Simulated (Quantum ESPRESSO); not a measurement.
# Near-edge structure at the Nd L₃ edge of Nd2SeO2 (P-3m1)

Aim: the near-edge shape at the Nd L₃ edge of Nd2SeO2 (P-3m1), and what the core hole does to it.

Method: X-ray absorption near-edge structure, plane-wave PAW LDA, one-electron final states by a Lanczos continued fraction, without spin-orbit coupling, in Quantum ESPRESSO 7.5.

## (1) The structure

It takes space group P-3m1 (No. 164, trigonal). Conventional cell: a = 3.975 Å, b = 3.975 Å, c = 6.985 Å, α = 90.00°, β = 90.00°, γ = 120.00°. Nearest to Nd lie 4 O at 2.31 to 2.38 Å and 3 Se at 3.06 Å. Nearest to Se lie 6 Nd at 3.06 Å. Nearest to O lie 4 Nd at 2.31 to 2.38 Å. Farther neighbours and most contacts between anions are not listed.

## (2) The field without a hole

The ground state comes first: it tells whether the system has a gap, which decides how the excited electron is treated.

scf.in

```
&control
   calculation='scf', prefix='x', pseudo_dir='../pp', outdir='tmp', tprnfor=.true.
/
&system
   ibrav=0, nat=5, ntyp=4, nbnd=24
   ecutwfc=47, ecutrho=360
   occupations='smearing', smearing='mv', degauss=0.015
/
&electrons
   conv_thr=5.0e-08, electron_maxstep=120
   mixing_beta=0.5
/
ATOMIC_SPECIES
Nd3 1.0 Nd.lda-spdn-kjpaw.UPF
Nd 1.0 Nd.lda-spdn-kjpaw.UPF
Se 1.0 Se.lda-n-kjpaw.UPF
O 1.0 O.lda-n-kjpaw.UPF
CELL_PARAMETERS angstrom
  3.97500000 0.00000000 0.00000000
  -1.98750000 3.44245098 0.00000000
  0.00000000 0.00000000 6.98500000
ATOMIC_POSITIONS crystal
Nd3  0.66666667 0.33333333 0.71000000
Nd   0.33333333 0.66666667 0.29000000
Se   0.00000000 0.00000000 0.00000000
O    0.66666667 0.33333333 0.38000000
O    0.33333333 0.66666667 0.62000000
K_POINTS automatic
8 8 4 0 0 0
```

Nd.lda-spdn-kjpaw.ld1.in

```
&input
   title='Nd', zed=60., rel=1, iswitch=3, dft='PZ',
   config='[Xe] 4f3.0 5d1.0 6s1.5 6p0.5'
/
&inputp
   file_pseudopw='Nd.lda-spdn-kjpaw.UPF', author='',
   lpaw=.true.,
   pseudotype=3,
   lloc=-1,
   rcloc=2.0,
   which_augfun='PSQ',
   rmatch_augfun_nc=.true.,
   nlcc=.true.,
   new_core_ps=.true.,
   rcore=1.1,
   tm=.true.,
   lgipaw_reconstruction=.true., use_paw_as_gipaw=.true.
/
6
5S  1  0  2.00  0.00  1.40  1.70  0.0
6S  2  0  1.50  0.00  1.40  1.70  0.0
5P  2  1  6.00  0.00  1.40  1.90  0.0
6P  3  1  0.50  0.00  1.40  1.90  0.0
5D  3  2  1.00  0.00  1.40  1.80  0.0
5D  3  2  0.00  2.00  1.40  1.80  0.0
```

Se.lda-n-kjpaw.ld1.in

```
&input
   title='Se', zed=34., rel=1, iswitch=3, dft='PZ',
   config='[Ar] 4s2 4p4 3d10 4d-1'
/
&inputp
   file_pseudopw='Se.lda-n-kjpaw.UPF', author='',
   lpaw=.true.,
   pseudotype=3,
   lloc=2,
   which_augfun='PSQ',
   rmatch_augfun_nc=.true.,
   nlcc=.true.,
   new_core_ps=.true.,
   rcore=1.8,
   tm=.true.,
   lgipaw_reconstruction=.true., use_paw_as_gipaw=.true.
/
5
4S  1  0  2.00  0.00  1.50  1.90  0.0
4S  1  0  0.00  0.30  1.50  1.90  0.0
4P  2  1  4.00  0.00  1.50  1.90  0.0
4P  2  1  0.00  0.30  1.50  1.90  0.0
4D  3  2 -2.00  0.50  1.90  1.90  0.0
```

O.lda-n-kjpaw.ld1.in

```
&input
   title='O', zed=8., rel=1, iswitch=3, dft='PZ',
   config='[He] 2s2 2p4'
/
&inputp
   file_pseudopw='O.lda-n-kjpaw.UPF', author='',
   lpaw=.true.,
   pseudotype=3,
   lloc=-1,
   rcloc=1.1,
   which_augfun='PSQ',
   rmatch_augfun_nc=.true.,
   nlcc=.true.,
   new_core_ps=.true.,
   rcore=0.7,
   tm=.true.,
   lgipaw_reconstruction=.true., use_paw_as_gipaw=.true.
/
4
2S  1  0  2.00  0.00  1.00  1.30  0.0
2S  1  0  0.00  1.00  1.00  1.30  0.0
2P  2  1  4.00  0.00  0.90  1.35  0.0
2P  2  1  0.00  0.05  0.90  1.35  0.0
```

Command:

```console
> OMP_NUM_THREADS=1 mpirun --oversubscribe --bind-to none -np 4 pw.x -nk 4 -in scf.in > scf.out
```

The program printed:

```text
     [... banner and references ...]
using ibrav=0 with symmetry is DISCOURAGED, use correct ibrav instead

     G-vector sticks info
     --------------------

     Using Slab Decomposition

     bravais-lattice index     =            0
     lattice parameter (alat)  =       7.5117  a.u.
     unit-cell volume          =     645.0122 (a.u.)^3
     number of atoms/cell      =            5
     number of atomic types    =            4
     number of electrons       =        40.00
     number of Kohn-Sham states=           24
     kinetic-energy cutoff     =      47.0000  Ry
     charge density cutoff     =     360.0000  Ry
     scf convergence threshold =      5.0E-08
     mixing beta               =       0.5000
     number of iterations used =            8  plain     mixing
     Exchange-correlation= SLA  PZ   NOGX NOGC
                           (   1   1   0   0   0   0   0)

     celldm(1)=   7.511661  celldm(2)=   0.000000  celldm(3)=   0.000000
     celldm(4)=   0.000000  celldm(5)=   0.000000  celldm(6)=   0.000000

     crystal axes: (cart. coord. in units of alat)
               a(1) = (   1.000000   0.000000   0.000000 )
               a(2) = (  -0.500000   0.866025   0.000000 )
               a(3) = (   0.000000   0.000000   1.757233 )

     reciprocal axes: (cart. coord. in units 2 pi/alat)
               b(1) = (  1.000000  0.577350 -0.000000 )
               b(2) = (  0.000000  1.154701  0.000000 )
               b(3) = (  0.000000 -0.000000  0.569077 )

     PseudoPot. #1 for Nd:     Pseudo is Projector augmented-wave + core cor, Zval = 11.0

     PseudoPot. #2 for Nd:     Pseudo is Projector augmented-wave + core cor, Zval = 11.0

     PseudoPot. #3 for Se:     Pseudo is Projector augmented-wave + core cor, Zval =  6.0

     ../pp/O.lda-n-kjpaw.UPF
     Pseudo is Projector augmented-wave + core cor, Zval =  6.0
     Shape of augmentation charge: PSQ
     Using radial grid of 1095 points,  4 beta functions with:
                l(1) =   0
                l(2) =   0
                l(3) =   1
                l(4) =   1
     Q(r) pseudized with 0 coefficients

     atomic species   valence    mass     pseudopotential
     Nd3              11.00     1.00000     Nd( 1.00)
     Nd               11.00     1.00000     Nd( 1.00)
     Se                6.00     1.00000     Se( 1.00)
     O                 6.00     1.00000     O ( 1.00)

      6 Sym. Ops. (no inversion) found

   Cartesian axes

     site n.     atom                  positions (alat units)
         1        Nd3    tau(   1) = (   0.5000000   0.2886751   1.2476352  )
         2        Nd     tau(   2) = (  -0.0000000   0.5773503   0.5095975  )
         3        Se     tau(   3) = (   0.0000000   0.0000000   0.0000000  )
         4        O      tau(   4) = (   0.5000000   0.2886751   0.6677484  )
         5        O      tau(   5) = (  -0.0000000   0.5773503   1.0894843  )

     number of k points=    35  Marzari-Vanderbilt smearing, width (Ry)=  0.0150
                       cart. coord. in units 2pi/alat
        k(    1) = (   0.0000000   0.0000000   0.0000000), wk =   0.0078125
        k(    2) = (   0.0000000   0.0000000   0.1422691), wk =   0.0156250
        k(    3) = (   0.0000000   0.0000000  -0.2845383), wk =   0.0078125
        k(    4) = (   0.0000000   0.1443376   0.0000000), wk =   0.0468750
        k(    5) = (   0.0000000   0.1443376   0.1422691), wk =   0.0468750
[...]
k(   33) = (   0.0000000  -0.4330127   0.1422691), wk =   0.0468750
        k(   34) = (  -0.1250000  -0.3608439   0.1422691), wk =   0.0937500
        k(   35) = (  -0.1250000  -0.5051815   0.1422691), wk =   0.0937500

     Dense  grid:    74311 G-vectors     FFT dimensions: (  45,  45,  80)

     Smooth grid:    28137 G-vectors     FFT dimensions: (  36,  36,  60)

     Initial potential from superposition of free atoms

[...]
estimated scf accuracy    <       0.00000509 Ry

     iteration # 11     ecut=    47.00 Ry     beta= 0.50
     Davidson diagonalization with overlap
     ethr =  1.27E-08,  avg # of iterations =  1.7

     total energy              =   -1236.18774776 Ry
     estimated scf accuracy    <       0.00000177 Ry

     iteration # 12     ecut=    47.00 Ry     beta= 0.50
     Davidson diagonalization with overlap
     ethr =  4.42E-09,  avg # of iterations =  4.9

     End of self-consistent calculation

          k = 0.0000 0.0000 0.0000 (  3491 PWs)   bands (ev):

   -27.1906 -27.1057  -9.8959  -8.2269  -8.2036  -8.2036  -8.0723  -8.0723
    -7.1667  -6.1952  -1.9598   5.6142   5.6142   5.8162   6.0187   6.0187
     6.1511   8.6195   9.2459   9.2459  11.7573  12.9986  12.9986  13.6409

          k = 0.0000 0.0000 0.1423 (  3533 PWs)   bands (ev):

   -27.1889 -27.1075  -9.8686  -8.3047  -8.2024  -8.2024  -8.0735  -8.0735
    -7.1743  -6.1001  -2.0266   5.5527   5.5527   5.7033   6.0707   6.0707
[...]
k = 0.0000 0.0000-0.2845 (  3496 PWs)   bands (ev):

[...]
k = 0.0000 0.1443 0.0000 (  3506 PWs)   bands (ev):

[...]
k = 0.0000 0.1443 0.1423 (  3507 PWs)   bands (ev):

[...]
k = 0.0000 0.1443-0.2845 (  3486 PWs)   bands (ev):

[...]
k = 0.0000 0.2887 0.0000 (  3520 PWs)   bands (ev):

[...]
k = 0.0000 0.2887-0.2845 (  3508 PWs)   bands (ev):

[...]
k = 0.0000 0.4330-0.2845 (  3502 PWs)   bands (ev):

[...]
k = 0.0000-0.5774 0.0000 (  3518 PWs)   bands (ev):

[...]
k = 0.0000-0.5774 0.1423 (  3514 PWs)   bands (ev):

[...]
k = 0.0000-0.5774-0.2845 (  3532 PWs)   bands (ev):

[...]
k = 0.1250 0.2165-0.2845 (  3494 PWs)   bands (ev):

[...]
k = 0.1250 0.3608-0.2845 (  3508 PWs)   bands (ev):

[...]
k = 0.1250 0.5052-0.2845 (  3522 PWs)   bands (ev):

[...]
k = 0.2500 0.4330 0.1423 (  3501 PWs)   bands (ev):

[...]
k = 0.2500 0.4330-0.2845 (  3510 PWs)   bands (ev):

[...]
k = 0.2500 0.5774 0.0000 (  3508 PWs)   bands (ev):

[...]
k = 0.2500 0.5774 0.1423 (  3514 PWs)   bands (ev):

[...]
k = 0.2500 0.5774-0.2845 (  3510 PWs)   bands (ev):

[...]
k = 0.0000-0.1443 0.1423 (  3507 PWs)   bands (ev):

[...]
k = 0.0000-0.2887 0.1423 (  3501 PWs)   bands (ev):

[...]
k = 0.0000-0.4330 0.1423 (  3521 PWs)   bands (ev):

[...]
k =-0.1250-0.3608 0.1423 (  3514 PWs)   bands (ev):

[...]
k =-0.1250-0.5052 0.1423 (  3513 PWs)   bands (ev):

   -27.1161 -27.0890 -10.0953  -9.8911  -8.4841  -8.3530  -8.2386  -8.1837
    -5.7302  -5.4796  -1.7940   5.2705   6.0194   6.2196   6.2776   6.6681
     7.4234   7.6888   7.8333   8.3276  12.1387  13.3692  13.8338  14.2808

     the Fermi energy is    10.2753 ev

!    total energy              =   -1236.18774832 Ry
     total all-electron energy =    -43622.884843 Ry
     estimated scf accuracy    <       0.00000001 Ry
     smearing contrib. (-TS)   =       0.00000000 Ry
     internal energy E=F+TS    =   -1236.18774832 Ry

     The total energy is F=E-TS. E is the sum of the following terms:
     one-electron contribution =     -43.76217339 Ry
     hartree contribution      =      46.56634875 Ry
     xc contribution           =    -158.07097437 Ry
     ewald contribution        =    -176.69729927 Ry
     one-center paw contrib.   =    -904.22365003 Ry

     convergence has been achieved in  12 iterations

     Forces acting on atoms (cartesian axes, Ry/au):

     atom    1 type  1   force =     0.00000000   -0.00000000   -0.00798743
     atom    2 type  2   force =     0.00000000    0.00000000    0.00798794
     atom    3 type  3   force =     0.00000000   -0.00000000    0.00000016
     atom    4 type  4   force =     0.00000000   -0.00000000   -0.01181211
     atom    5 type  4   force =     0.00000000   -0.00000000    0.01181145

     Total force =     0.020165     Total SCF correction =     0.000327

     XML data file, charge density, pseudopotentials, collected wavefunctions

=------------------------------------------------------------------------------=
   JOB DONE.
=------------------------------------------------------------------------------=
```

Wall time 12 s (4 MPI ranks of AMD EPYC 9R45, shared host); peak memory 0.17 GiB.

Absorbing atoms carry a label of their own (element plus a letter or digit), as the spectrum program needs them as separate species.

The mesh shows a gap of 2.13 eV, so the hole is first treated in a charged cell, without the excited electron.

## (3) Spectrum without a core hole, Nd atom 1

This cheap baseline ignores the attraction of the hole: it shows the absorber's empty states as they are in the ground state.

The absorber has 1 O at 2.31 Å and 3 O at 2.38 Å (4-fold, site symmetry 3m).

xspectra.in

```
&input_xspectra
   calculation='xanes_dipole', edge='L3'
   prefix='x', outdir='tmp', xiabs=1, xe0=10.4483
   xonly_plot=.false., x_save_file='xanes.sav'
   xniter=3000, xcheck_conv=20, xerror=0.005
   xcoordcrys=.false., xepsilon(1)=1, xepsilon(2)=0, xepsilon(3)=0
/
&plot
   xnepoint=501, xemin=-10, xemax=70, terminator=.true., cut_occ_states=.true.
   xgamma=0.4
/
&pseudos
   filecore='../Nd.wfc'
/
&cut_occ
   cut_desmooth=0.1, cut_stepl=0.05, cut_stepu=0.05, cut_ierror=1e-5
/
5 5 3 0 0 0
```

Command:

```console
> OMP_NUM_THREADS=1 mpirun --oversubscribe --bind-to none -np 4 xspectra.x -nk 4 -in xspectra.in > xspectra.out
```

The program printed:

```text
     [... banner and references ...]
Reading input_file

     calculation: xanes_dipole

     xepsilon  [cartesian coordinates]:   1.000000   0.000000   0.000000

     xonly_plot: FALSE
        => complete calculation: Lanczos + spectrum plot

     filecore (core-wavefunction file): ../Nd.wfc

     main plot parameters:
        cut_occ_states: TRUE
        gamma_mode:  constant
        -> using xgamma [eV]:  0.40
        xemin [eV]: -10.00
        xemax [eV]:  70.00
        xnepoint:  501
        xe0 [eV]:  10.448300 (energy zero read in input file)

[...]
Results of STEP 1 successfully written in x_save_file
     x_save_file name:
     ->  xanes.sav
     x_save_file version:  2

     ... End STEP 1 ...

     ... Begin STEP 2 ...

     The spectrum is calculated using the following parameters:
        xe0 [eV]:   10.4483
        the occupied states are elimintate from the spectrum
        xemin [eV]: -10.00
        xemax [eV]:  70.00
        xnepoint:  501
        constant broadening parameter [eV]:    0.400
        Core level energy [eV]:  -6208.
         (from electron binding energy of neutral atoms in X-ray data booklet)

     Cross-section successfully written in xanes.dat

     ... End STEP 2 ...

                                END JOB XSpectra
```

The job ended after 61 s (4 MPI ranks; peak memory 0.13 GiB; 4.1 min of CPU time).

The core hole lives too briefly for so narrow a line (tabulated full width 3.6 eV). The run keeps xgamma small, and the tables are broadened afterwards: Lorentzian half width 1.82 eV (not a setting of the program: the run's 0.4 eV curve was folded afterwards with a further Lorentzian).

The Nd L₃ spectrum, Nd atom 1, no core hole (energy from the lowest empty level; intensity scaled to a mean of 1 over the first 20 eV; folded afterwards to Lorentzian half width 1.82 eV; the points at xe0, where the cut of filled states can leave a spike, are interpolated; polarised curves are means over the symmetry-equivalent atoms):

```
E (eV)  isotropic  ε ⊥ c  ε ∥ c
 -2.00       0.30   0.30   0.29
 -1.25       0.39   0.39   0.38
 -0.50       0.52   0.53   0.51
  0.25       0.72   0.73   0.70
  1.00       0.97   0.98   0.96
  1.75       1.27   1.26   1.29
  2.50       1.55   1.53   1.59
  3.25       1.73   1.72   1.74
  4.00       1.77   1.79   1.74
  4.75       1.71   1.73   1.66
  5.50       1.56   1.57   1.54
  6.25       1.37   1.36   1.38
  7.00       1.19   1.17   1.23
  7.75       1.06   1.04   1.11
  8.50       0.99   0.97   1.02
  9.25       0.93   0.93   0.94
 10.00       0.87   0.87   0.86
 10.75       0.80   0.81   0.79
 11.50       0.76   0.77   0.74
 12.25       0.73   0.74   0.71
 13.00       0.72   0.73   0.70
 13.75       0.72   0.73   0.70
 14.50       0.72   0.72   0.71
 15.25       0.72   0.71   0.73
 16.00       0.71   0.70   0.73
 16.75       0.70   0.69   0.72
 17.50       0.68   0.67   0.70
 18.25       0.66   0.65   0.68
 19.00       0.65   0.64   0.67
 19.75       0.63   0.62   0.65
 20.50       0.62   0.60   0.64
 21.25       0.62   0.61   0.63
 22.00       0.63   0.62   0.63
 22.75       0.64   0.64   0.63
 23.50       0.65   0.65   0.64
 24.25       0.65   0.66   0.64
 25.00       0.66   0.67   0.63
 25.75       0.67   0.69   0.63
 26.50       0.68   0.70   0.63
 27.25       0.69   0.71   0.64
 28.00       0.69   0.72   0.65
 28.75       0.70   0.71   0.67
 29.50       0.70   0.70   0.70
 30.25       0.72   0.71   0.74
 31.00       0.73   0.72   0.76
 31.75       0.74   0.73   0.77
```

Main maxima below 30 eV (height): 4.0 eV (1.77). At an L edge the dipole rule selects empty d (and weakly s) states on the absorber, and the strong line at the onset measures the empty part of its d band.

## (4) Reference energy of the supercell

The photon energy needs a difference of total energies, so the cell and mesh of the coming hole run are first run without a hole.

scf.in

```
&control
   calculation='scf', prefix='x', pseudo_dir='../pp', outdir='tmp', tprnfor=.true.
/
&system
   ibrav=0, nat=15, ntyp=3, nbnd=64
   ecutwfc=47, ecutrho=360
   occupations='fixed'
/
&electrons
   conv_thr=1.5e-07, electron_maxstep=120
   mixing_beta=0.5
/
ATOMIC_SPECIES
Nd 1.0 Nd.lda-spdn-kjpaw.UPF
Se 1.0 Se.lda-n-kjpaw.UPF
O 1.0 O.lda-n-kjpaw.UPF
CELL_PARAMETERS angstrom
  0.00000000 6.88490196 0.00000000
  -5.96250000 3.44245098 0.00000000
  0.00000000 0.00000000 6.98500000
ATOMIC_POSITIONS crystal
Nd   0.33333333 0.66666667 0.71000000
Nd   0.66666667 0.00000000 0.71000000
Nd   0.00000000 0.33333333 0.71000000
Nd   0.33333333 0.00000000 0.29000000
Nd   0.66666667 0.33333333 0.29000000
Nd   0.00000000 0.66666667 0.29000000
Se   0.00000000 0.00000000 0.00000000
Se   0.33333333 0.33333333 0.00000000
Se   0.66666667 0.66666667 0.00000000
O    0.33333333 0.66666667 0.38000000
O    0.66666667 0.00000000 0.38000000
O    0.00000000 0.33333333 0.38000000
O    0.33333333 0.00000000 0.62000000
O    0.66666667 0.33333333 0.62000000
O    0.00000000 0.66666667 0.62000000
K_POINTS automatic
3 3 3 0 0 0
```

Command:

```console
> OMP_NUM_THREADS=1 mpirun --oversubscribe --bind-to none -np 4 pw.x -nk 4 -in scf.in > scf.out
```

The program printed:

```text
     [... banner and references ...]
[banner, memory and clock lines left out]
Found identity + (  0.3333  0.3333  0.0000) symmetry
     This is a supercell, fractional translations are disabled
     using ibrav=0 with symmetry is DISCOURAGED, use correct ibrav instead

     G-vector sticks info

     bravais-lattice index     =            0
     lattice parameter (alat)  =      13.0106  a.u.
     unit-cell volume          =    1935.0365 (a.u.)^3
     number of atoms/cell      =           15
[...]
Forces acting on atoms (cartesian axes, Ry/au):

     atom    1 type  1   force =     0.00000687    0.00000397   -0.00816318
     atom    2 type  1   force =    -0.00000000   -0.00000793   -0.00816318
     atom    3 type  1   force =    -0.00000687    0.00000397   -0.00816318
[...]
atom   14 type  3   force =     0.00000676    0.00000391    0.01180209
     atom   15 type  3   force =    -0.00000676    0.00000391    0.01180209

     Total force =     0.035151     Total SCF correction =     0.000615

     XML data file, charge density, pseudopotentials, collected wavefunctions
[key lines of the parts left out:]
!    total energy              =   -3708.56324921 Ry
convergence has been achieved in  11 iterations
```

Run time: 25 s. Hardware: 4 MPI ranks; peak memory 0.42 GiB.

Reference energy: -1780558.753 eV with the cores included.

[end of part 1 of 4]

[Banner, clock and machine lines of the logs are left out without a mark of their own.]

[Logs are printed without paths, hosts, clocks, repeated set-up lines and the standing remarks that a program may print on its own settings, such as how far it seeks lower states.]

[Hosts, paths, dates, database ids (printed as entryN), source tags and the programs' standing remarks are cut or masked in the printed files.]

[Lists of maxima count a maximum above −3 eV only where it reaches 4 % of the highest in the window and stands out from its surroundings by 2 % of it (1.5 % where it reaches 55 %); shoulders and weaker maxima are passed over, and of the rest the first, up to two pre-edge ones and the few strongest are named.]
